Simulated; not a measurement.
# In2O (hypothetical, Fm-3m): thermal expansion from first principles, part 2 of 3

Aim: the lattice, expansion, heat capacity and bulk modulus of In2O (hypothetical) as it warms. The crystal structure is hypothetical: it was made by swapping elements on a known structure type.

DFT PBEsol, scalar-relativistic, plane waves, PAW.

So far. Step 2 (Probe on a coarse mesh): The start is under 37 GPa at this level and looks like a metal on this mesh.

## (4) Finding the static equilibrium

Phonons are second derivatives about a minimum, so cell and atoms are relaxed first, inside the symmetry of the start.

The input, input.yaml:

```yaml
crystal:
  lattice:
    - [0.0, 3.1299336634, 3.1299336634]
    - [3.1299336634, 0.0, 3.1299336634]
    - [3.1299336634, 3.1299336634, 0.0]
  atoms:
    - { symbol: In, position: [0.25, 0.25, 0.25] }
    - { symbol: In, position: [0.75, 0.75, 0.75] }
    - { symbol: O, position: [0.0, 0.0, 0.0] }
kpoints:
  mp_grid: { grid: [12, 12, 12] }
hamiltonian:
  xc: pbesol
scf:
  occupations: { method: gaussian, width: 0.1 }
output:
  forces: true
  stress: true
  eigenvalues: true
  write_density: true
  write_potential: true
  elf: true
  volumetric_format: npy
relax:
  adjacent_minimum: "off"
  f_tol: 0.005
  max_steps: 80
  cell: { stress_tol: 0.05 }
```

Started as:

```bash
> dft run input.yaml --threads 4 --pin off --max-ram 8192MiB --backend cpu --events-out ev --progress --plain --runs-dir out
```

Numbers of over 12 decimals in the logs are rounded to 6 here.

The log of the run:

```text
[...]
Crystal: 3 atoms, lattice volume = 61.325 Å³
Basis set: ecut = 420 eV, 1243 PW (Γ), exchange–correlation on 60×60×60 points (8 copies of the dense FFT grid, shifted against one another)
Bands: 20, of which v1, the nominal top of the filled ones, is band 16 counted from 1 (15 counted from 0)
Symmetry: 48 space group operations
[...]
k-points: 72 of 1728
[...]
SCF iter   1: F=—  HF=-11609.588878 eV  |F-HF|=—  |Δ(HF+E_count)|=         —  Δρ=1.69e-2  dr2=1.97e-1  ethr=1.77e-3  ⟨swp⟩=5.6  Hψ=6681  notcnv=0
[...]
SCF iter   7: F=-11609.559263 eV  HF=-11609.559263 eV  |F-HF|=1.31e-8  |Δ(HF+E_count)|=   1.77e-7  Δρ=8.65e-6  dr2=6.42e-8  ethr=3.13e-10  ⟨swp⟩=6.7  Hψ=9903  notcnv=0
SCF 1 converged in 7 iterations: F = -11609.559263 eV  dr2 = 6.42e-8
[...]
relax step   1: F+E_penalty+E_count = -11609.55926315 eV  Δ(F+E_penalty+E_count) = +0.000e0 eV  max|allowed force component| = 3.392e-17 eV/Å  Δτ_max = 0.0000 Å  P = +0.038 GPa  Ω = 61.325 Å³  (7 SCF iters, dr2 threshold 1.00e-7 eV, accepted)
[...]
SCF iter   5: F=-11609.559263 eV  HF=-11609.559263 eV  |F-HF|=5.46e-12  |Δ(HF+E_count)|=  4.91e-11  Δρ=7.13e-8  dr2=2.42e-12  ethr=1.00e-12  ⟨swp⟩=6.1  Hψ=6815  notcnv=0
SCF 2 converged in 5 iterations: F = -11609.559263 eV  dr2 = 2.42e-12
relax step   2: F+E_penalty+E_count = -11609.55926316 eV  Δ(F+E_penalty+E_count) = -6.565e-9 eV  max|allowed force component| = 1.369e-17 eV/Å  Δτ_max = 0.0000 Å  P = +0.038 GPa  Ω = 61.325 Å³  stress off target by 3.76e-2 GPa  SCF on the basis re-selected at this cell (its energy is not comparable with the rows above)  (5 SCF iters)
[...]
SCF converged after 5 iterations
Free energy (F): -11609.559263 eV
[...]
Internal energy: -11609.553171 eV  (E = F + TS)
E sigma→0 (E₀):  -11609.556217 eV
Entropy (-TS):   -0.006092 eV (-2.031 meV/atom)
Fermi energy:    9.094374 eV
[...]
--- Stress (GPa, compression-positive) ---
        0.037631       0.000000       0.000000
       -0.000000       0.037631      -0.000000
        0.000000      -0.000000       0.037631
  P = ⅓ Tr σ = 0.0376 GPa (0.376 kbar)
--- Band table (eV; the first three rows and the last of 72) ---
  k-point 0: bands = [... 12 lower, 6.4198, 6.4198, 6.4198, 10.9781, 10.9781, 10.9781, 11.1826, 15.9573]
  k-point 1: bands = [... 12 lower, 6.3896, 6.3896, 6.3925, 9.9227, 11.0573, 11.0573, 12.3062, 15.6841]
  k-point 2: bands = [... 12 lower, 6.2303, 6.3119, 6.3119, 9.0886, 11.2648, 11.2648, 13.2139, 15.2188]
  k-point 71: bands = [... 12 lower, 3.4721, 4.8264, 8.7006, 8.7006, 9.0900, 9.4720, 14.0159, 14.0159]
--- Relaxed structure (1 steps of the walk, 1 accepted, 1 SCFs on fresh bases) ---
[...]
cell:  # Å, volume = 61.3247 Å³
    - [0.0, 3.1299336634, 3.1299336634]
    - [3.1299336634, 0.0, 3.1299336634]
    - [3.1299336634, 3.1299336634, 0.0]
  atoms:
    - { symbol: In, position: [0.25, 0.25, 0.25] }
    - { symbol: In, position: [0.750000, 0.750000, 0.750000] }
    - { symbol: O, position: [0.0, 0.0, 0.0] }
```

Elapsed: 2.3 s, on 4 threads of Intel Xeon Platinum 8488C (Sapphire Rapids), shared host; peak memory 0.48 GiB; 7.9 s of CPU time.

Little changed from the start: no atom moved by 0.005 Å and no cell edge by 0.1 %.

This step gave:

| Item | Value |
| --- | --- |
| pressure | 0.03763 GPa |

Valence density in the ac plane of a cell with a along [110], b along [-110] and c along [001] of the cube at fractional y = 0.000, with atoms of In and O within 0.2 Å of it. It is the smooth field of the valence electrons, not physical close to the nuclei.

Ten even steps from '_' (0 e/Å³) to '@' (12 e/Å³), each cell a mean:
```
==::__________________::==--..________________..--
..______________________....____________________..
__________::--::__________________..--::..________
________..++%%++..________________--####--________
________..++%%++..________________--%%##--________
__________::--::__________________..----..________
__________________________________________________
__________________________________________________
__________________________________________________
__________________________________________________
__________......____________________....__________
________..--++--..________________::++++::________
________..**@@**..________________--%%%%--________
________..==**--..________________::++++::________
__________......____________________....__________
::..__________________..::::____________________::
++::__________________::++==..________________..==
```
Columns run along a (8.9 Å), rows up along c (6.3 Å), edges of the conventional cell, whose origin can differ from the input's. Atoms in or near the plane, at fractional coordinates: In at (0.25, 0.25), In at (0.75, 0.25), In at (0.25, 0.75), In at (0.75, 0.75), O at (0.00, 0.00), O at (0.50, 0.00).

ELF in the ac plane of a cell with a along [110], b along [-110] and c along [001] of the cube at fractional y = 0.000, with atoms of In and O within 0.2 Å of it. It is the smooth field of the valence electrons, not physical close to the nuclei.

Ten even steps from '0' (0.00) to '9' (0.79), each cell a mean:
```
8973223223898995223322598
9852233322589973223322379
6422321232246532232222235
1122200022211112310013211
0123200033210123310013311
0123321233210023331133320
0123333333210013333333310
0012233332100011233332100
0011233321100001223322100
0012333332100012333333210
0123333333210013333333310
0123310133210123320023320
1123200023211112310013211
3222210132123222320023212
8632232322368742233332247
9962233322699984223322489
6983223223896895222222698
```
Columns run along a (8.9 Å), rows up along c (6.3 Å), edges of the conventional cell, whose origin can differ from the input's. Atoms in or near the plane, at fractional coordinates: In at (0.25, 0.25), In at (0.75, 0.25), In at (0.25, 0.75), In at (0.75, 0.75), O at (0.00, 0.00), O at (0.50, 0.00).

Electrostatic potential energy in the ac plane of a cell with a along [110], b along [-110] and c along [001] of the cube at fractional y = 0.000, with atoms of In and O within 0.2 Å of it. With pseudopotentials it is smooth inside the atoms' cores, unlike the true potential.

Ten even steps from '0' (-35 eV) to '9' (13 eV), each cell a mean:
```
0399988899930169998899961
5899865689985699875578996
9998511258999999731137999
9997200027999998510015899
9997200027999998500015899
9998410158999998631137999
9999765689999999875578999
9999988899999999988899999
9999999999999999999999999
9999887889999999987789999
9998642468999999753358999
9997300037999998510016899
9997200027999998400005899
9997300037999998510016899
9998632368999999852358999
2699877789952389987789983
0289999999820059999999950
```
Columns run along a (8.9 Å; values clipped at the 3rd and 97th percentile), rows up along c (6.3 Å), edges of the conventional cell, whose origin can differ from the input's. Atoms in or near the plane, at fractional coordinates: In at (0.25, 0.25), In at (0.75, 0.25), In at (0.25, 0.75), In at (0.75, 0.75), O at (0.00, 0.00), O at (0.50, 0.00).

## (5) Tight relaxation

The relaxation is repeated with tighter thresholds on force and stress, since phonons are sensitive to what is left; a change of mesh or smearing in the input moves the cell too.

input.yaml, the sections that differ from step 4:

```yaml
scf:
  occupations: { method: methfessel_paxton, width: 0.15 }
output:
  forces: true
  stress: true
  eigenvalues: true
relax:
  adjacent_minimum: "off"
  f_tol: 0.001
  max_steps: 60
  cell: { stress_tol: 0.01 }
# crystal, kpoints, hamiltonian: as in step 4
```

The log of the run:

```text
[...]
Crystal: 3 atoms, lattice volume = 61.325 Å³
Basis set: ecut = 420 eV, 1243 PW (Γ), exchange–correlation on 60×60×60 points (8 copies of the dense FFT grid, shifted against one another)
Bands: 20, of which v1, the nominal top of the filled ones, is band 16 counted from 1 (15 counted from 0)
Symmetry: 48 space group operations
[...]
k-points: 72 of 1728
[...]
k-point 71: bands = [... 12 lower, 3.4661, 4.8220, 8.6918, 8.6918, 9.0805, 9.4640, 14.0034, 14.0034]
--- Relaxed structure (3 steps of the walk, 3 accepted, 1 SCFs on fresh bases) ---
[...]
cell:  # Å, volume = 61.3694 Å³
    - [0, 3.130695, 3.130695]
    - [3.130695, 0, 3.130695]
    - [3.130695, 3.130695, 0]
  atoms:
    - { symbol: In, position: [0.250000, 0.250000, 0.250000] }
    - { symbol: In, position: [0.750000, 0.750000, 0.750000] }
    - { symbol: O, position: [0, 0, 0] }
[key lines of the parts left out:]
SCF converged after 5 iterations
Free energy (F): -11609.555722 eV
Fermi energy:    9.075210 eV
P = ⅓ Tr σ = 0.0017 GPa (0.017 kbar)
```

It took 4.1 s on 4 threads; peak memory 0.48 GiB.

Little changed from the start: no atom moved by 0.005 Å and no cell edge by 0.1 %.

Numbers from this step:

```yaml
pressure: 0.001681 GPa
volume_per_atom: 20.46 Å³
```

The residual pressure is 0.0017 GPa, small enough for phonons.

## (6) A faulty attempt

This input was changed on purpose, to see how the program answers.

The input, input.yaml:

```yaml
crystal:
  lattice:
    - [0.0, 3.1306946167, 3.1306946167]
    - [3.1306946167, 0.0, 3.1306946167]
    - [3.1306946167, 3.1306946167, 0.0]
  atoms:
    - { symbol: In, position: [0.25, 0.25, 0.25] }
    - { symbol: In, position: [0.75, 0.75, 0.75] }
    - { symbol: O, position: [0.0, 0.0, 0.0] }
kpoints:
  mp_grid: { grid: [13, 13, 13] }
hamiltonian:
  xc: pbesol
scf:
  occupations: { method: methfessel_paxton, width: 0.15 }
  max_iter: 100
output:
  eigenvalues: true
phonons:
  supercell: [2, 2, 2]
  thermal_expansion: {}
```

The log of the run:

```text
Error: 3 input errors — fix all and re-run
  1. invalid value for `phonons.supercell`: axis 0: the count 2 must divide kpoints.mp_grid.grid dimension 13 — the displaced supercells solve the k-mesh folded onto them, whose points must be the deck's own; the next dimension that the batch's repeats divide is 14
  2. invalid value for `phonons.supercell`: axis 1: the count 2 must divide kpoints.mp_grid.grid dimension 13 — the displaced supercells solve the k-mesh folded onto them, whose points must be the deck's own; the next dimension that the batch's repeats divide is 14
  3. invalid value for `phonons.supercell`: axis 2: the count 2 must divide kpoints.mp_grid.grid dimension 13 — the displaced supercells solve the k-mesh folded onto them, whose points must be the deck's own; the next dimension that the batch's repeats divide is 14
```

Wall time 0.03 s (4 threads); peak memory 0.042 GiB.

The input was rejected at the start.

The program's message: “Error: 3 input errors — fix all and re-run
  1. invalid value for `phonons.supercell`: axis 0: the count 2 must divide kpoints.mp_grid.grid dimension 13 — the displaced supercells solve the k-mesh fol …”

The fault put into the input: a k mesh that the supercell doesn't divide.

## (7) Phonons on strained cells, q-mesh 2×2×2

Thermal expansion follows from how the free energy of the vibrations (and of the electrons in a metal) changes with strain, so the program makes strained cells, their phonons and a fit in one run.

input.yaml, the sections that differ from step 6:

```yaml
kpoints:
  mp_grid: { grid: [12, 12, 12] }
scf:
  occupations: { method: methfessel_paxton, width: 0.15 }
phonons:
  method: dfpt
  qmesh: [2, 2, 2]
  temperatures: { t_max: 1200.0, t_step: 50 }
  thermal_expansion: {}
# crystal, hamiltonian, output: as in step 6
```

The log of the run:

```text
Warning: phonons: the dynamical matrix that this run interpolates holds no multipole term above the dipole-dipole one, and a site of this crystal is no centre of inversion, so its interpolated transverse optical and acoustic branches and sound speeds can stay off near Gamma, and the density of states and the thermodynamics with them. What a run solves at a wave vector of phonons.qpoints, Gamma apart, where the deck admits one, is free of this, and under fd what a larger phonons.supercell samples
The last accepted step is kept in <dir> (removed where the run ends without a failure and the disk answers)
Engine: dft, x86_64-unknown-linux-gnu
Pseudopotentials: kind: paw
Pseudopotential: In, paw, valence charge 13, recommended cutoff 420 eV (normal), In.paw
Pseudopotential: O, paw, valence charge 6, recommended cutoff 420 eV (normal), O.paw
Functional definition: PBEsol
  exchange = pbesol_x
  correlation = pbesol_c
Crystal: 3 atoms, lattice volume = 61.369 Å³
Basis set: ecut = 487.2 eV, 1459 PW (Γ), exchange–correlation on 64×64×64 points (8 copies of the dense FFT grid, shifted against one another)
Bands: 20, of which v1, the nominal top of the filled ones, is band 16 counted from 1 (15 counted from 0)
Symmetry: 48 space group operations
Space group: Fm-3m (ITA 225), of the structure as read, at distance tolerance 3.9e-5 Å
k-points: 72 of 1728
Non-local potential: In, projectors of the file, l = 0: 2, l = 1: 2, l = 2: 2, l = 3: 2
Non-local potential: O, projectors of the file, l = 0: 2, l = 1: 2, l = 2: 1
PAW form: soft (Blöchl's): semilocal exchange-correlation on the pseudo side does not see the compensation charge
PAW frozen core: In, regenerated for the run's functional, and the local potential with it (the file was generated under x = pbe(κ = 0.804, μ = 0.219515), c = pbe(β = 0.066725))
PAW frozen core: O, regenerated for the run's functional, and the local potential with it (the file was generated under x = pbe(κ = 0.804, μ = 0.219515), c = pbe(β = 0.066725))
PAW one-centre angular grid: In, 590 points (default); XC on 64 Gauss nodes
PAW one-centre angular grid: O, 110 points (default); XC on 64 Gauss nodes
Initial density: superposition of atomic densities (neutral atoms: chi_scale 0, normalization atom), corrected by the library's trained network
Initial wavefunctions: pseudopotential atomic-orbital guess
Functional: x = pbesol(κ = 0.804, μ = 0.123457), c = pbesol(β = 0.046)
SCF iter   1: F=—  HF=-11609.593364 eV  |F-HF|=—  |Δ(HF+E_count)|=         —  Δρ=1.67e-2  dr2=1.95e-1  ethr=1.77e-3  ⟨swp⟩=5.3  Hψ=6621  notcnv=0
[...]
E_hartree    = 973.564671
  E_xc         = -500.994340
  E_vxc        = -294.059860  (∫ρ·V_xc dr)
  E_paw        = -8311.403884  (= ΣΔE_a)
  E_vpaw       = -627.321889  (= ΣTr[D̂ρ^β])
  E_aug_tail   = 0.001132  (compensation charges beyond the density's cutoff)
  E_ewald      = -2682.974222
  E_core_change = 0.507093  (= ΣΔE_core)
  E_smearing   = 0.001727  (= −TS)
  E_closure    = -0.000000  (closes the sum)
  Σ components = -11609.564404   (vs F -11609.564404, Δ=0.00e0)
--- Forces (eV/Å), atoms counted from 1 ---
  atom   1  In     0.00000000    -0.00000000    -0.00000000
  atom   2  In     0.00000000    -0.00000000    -0.00000000
  atom   3  O      0.00000000    -0.00000000     0.00000000
  max |Σ_I F_I| component: 1.88e-17 eV/Å
--- Stress (GPa, compression-positive) ---
        0.006186       0.000000       0.000000
       -0.000000       0.006186       0.000000
       -0.000000      -0.000000       0.006186
  P = ⅓ Tr σ = 0.0062 GPa (0.062 kbar)
--- Band table (eV; the first three rows and the last of 72) ---
  k-point 0: bands = [... 12 lower, 6.4153, 6.4153, 6.4153, 10.9678, 10.9678, 10.9678, 11.1664, 15.9442]
  k-point 1: bands = [... 12 lower, 6.3850, 6.3850, 6.3874, 9.9105, 11.0469, 11.0469, 12.2920, 15.6711]
  k-point 2: bands = [... 12 lower, 6.2246, 6.3071, 6.3071, 9.0774, 11.2543, 11.2543, 13.1996, 15.2061]
  k-point 71: bands = [... 12 lower, 3.4659, 4.8219, 8.6919, 8.6919, 9.0807, 9.4642, 14.0034, 14.0034]
── thermal expansion: 3 new cells, 3 in all ──
thermal expansion: relaxation of cell 2
thermal expansion: relaxation of cell 3
── thermal expansion: 2 new cells, 5 in all ──
thermal expansion: relaxation of cell 4
thermal expansion: lower-state search of cell 4
thermal expansion: electrons of cell 4
thermal expansion: phonons of cell 4
WARN: thermal expansion, phonons of cell 4: eigensolver did not converge (k=28): 1 band(s) unlocked after 20 sweeps at ethr=1.00e-12 eV (lowest unlocked band 19, counted from 0; max residual 6.14e-6 eV among the unlocked bands, 6.14e-6 eV over every band)
WARN: thermal expansion: eigensolver_not_converged in the phonons of 1 cell: 4
WARN: thermal expansion: vibrations_at_or_below_zero in the phonons of 1 cell: 4
this run last wrote the structure of step 1 to <dir>
--- Relaxed structure (1 steps of the walk, 1 accepted, 0 SCFs on fresh bases) ---
  F+E_penalty+E_count = -11609.56440423 eV   max|allowed force component| = 1.234e-17 eV/Å
  atoms:
    - { symbol: In, position: [0.25, 0.25, 0.25] }
    - { symbol: In, position: [0.750000, 0.750000, 0.750000] }
    - { symbol: O, position: [0.0, 0.0, 0.0] }
--- Thermal expansion: 5 cells in 2 rounds, 0 GPa ---
  no lower state was reached at cell 4; its state was not examined: fill_not_monotonic
  not told: vibrations stand at or below zero in cell 4 (4.125 modes a cell, the lowest at -306.0 cm⁻¹): the crystal is at no minimum there, or its k-points are too few: type the crystal that it becomes, another pressure, or a denser kpoints.mp_grid, in a new run
  eigensolver_not_converged in the phonons of 1 cell: 4
  vibrations_at_or_below_zero in the phonons of 1 cell: 4
Error: vibrations stand at or below zero in cell 4 (4.125 modes a cell, the lowest at -306.0 cm⁻¹): the crystal is at no minimum there, or its k-points are too few: type the crystal that it becomes, another pressure, or a denser kpoints.mp_grid, in a new run
[key lines of the parts left out:]
SCF converged after 9 iterations
Free energy (F): -11609.564404 eV
Fermi energy:    9.075085 eV
```

Run time: 1.7 min. Hardware: 4 threads; peak memory 2.1 GiB.

The run ended with an error.

The program's message: “vibrations stand at or below zero in cell 4 (4.125 modes a cell, the lowest at -306.0 cm⁻¹): the crystal is at no minimum there, or its k-points are too few: type the crystal that it becomes, another …”

(Continued in part 3 of 3.)

[Logs are printed without paths, hosts, clocks, repeated set-up lines and the standing remarks that a program may print on its own settings, such as how far it seeks lower states.]

[Hosts, paths, dates, database ids (printed as entryN), source tags and the programs' standing remarks are cut or masked in the printed files.]

[A step with changed settings may run another functional than the one named; its input shows which.]
